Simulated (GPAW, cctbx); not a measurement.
## By hand: from a DFT structure factor to an extinction distance in Mn3CuN

Mn3CuN, Pm-3m (no. 221), a = 3.8327 Å, b = 3.8327 Å, c = 3.8327 Å, α = 90.00°, β = 90.00°, γ = 90.00°.

| atom | mult. | x | y | z |
| --- | --- | --- | --- | --- |
| Cu1 | 1 | 0 | 0 | 0 |
| Mn1 | 3 | 0 | 1/2 | 1/2 |
| N1 | 1 | 1/2 | 1/2 | 1/2 |

The structure was built from the perovskite structure type, with a starting volume within about 10 % of a database entry's, and then relaxed; it need not be the stable form.

A DFT run (GPAW, PBE, 550 eV, 6×6×6 k-points, Fermi–Dirac width 0.1 eV, spin-polarised) gives the static X-ray structure factor of 010 as 1.523 e for the conventional cell; superposed free atoms give 1.172 e. **Problem.** Find the Fourier component V of the crystal potential and the two-beam extinction distance at 120 kV in both cases.

**1. Geometry**

The cell volume is Ω = 56.30 Å³ and d(010) = 3.8327 Å, so g = 1/d = 0.2609 Å⁻¹.

**2. The nuclei**

Electrons feel nuclei as well as electrons, so the nuclear charges are summed with the same phases.

Phase sums Σ exp(2πi h·x), turned so that the total is real and positive: Cu -1.000, Mn +1.000, N +1.000. Then F_Z = 29 × (-1.000) + 25 × (+1.000) + 7 × (+1.000) = 3.00 e. The electron term has the same sign for this reflection.

**3. Mott–Bethe**

Poisson's equation, term by term, gives V = (e/4πε₀)(F_Z − F)/(πΩg²), with e/4πε₀ = 14.3996 V Å.

The prefactor is 14.3996 × 3.8327²/(π × 56.30) = 1.19589 V per electron. Free atoms: (3.00 − 1.172) × 1.19589 = 2.186 V. Crystal: (3.00 − 1.523) × 1.19589 = 1.766 V. F changes by +29.95 % and V by -19.2 %: the same 0.35 e is measured against F_Z − F = 1.8 e in place of F = 1.2 e.

**4. Extinction distance**

In the two-beam case ξ = 1/(λU) with U = 2γm₀eV/h², that is ξ = 150.41 V Å²/(γλV).

At 120 kV, λ = 0.03349 Å and γ = 1.2348. Free atoms: ξ = 1664 Å. Crystal: ξ = 2059 Å. The thickness fringes go as sin²(πt/ξ), so the two patterns slip by a quarter of a period when t|1/ξ₁ − 1/ξ₀| = 1/4, at t ≈ 217 nm. Thermal motion, absorption and many-beam coupling, left out here, change a real pattern.

**5. Answer**

V(010) is 1.77 V against 2.19 V, and ξ is 2059 against 1664 Å. Limits: static atoms, two beams; a ferromagnetic start is the only order tried, and the real ground state may be antiferromagnetic or insulating; no Hubbard U on Cu and Mn.

Run times and hardware (Mn3CuN), on shared hosts:

| program | run | level | atoms | k-mesh | cutoff | hardware | wall time |
| --- | --- | --- | --- | --- | --- | --- | --- |
| GPAW | relaxation | PBE, spin-polarised | 5 | 5×5×5 | 900 eV | 4 MPI ranks of Arm Neoverse N1 | 3.6 min |
| GPAW | SCF and density | PBE, spin-polarised | 5 | 6×6×6 | 550 eV | 4 MPI ranks of Arm Neoverse N1 | 67 s |
| cctbx | structure factors | – | – | – | – | 1 thread of Arm Neoverse N1 | 0.61 s |

Each time is that of one step. Some steps read the files of earlier runs, which need not all be listed here.
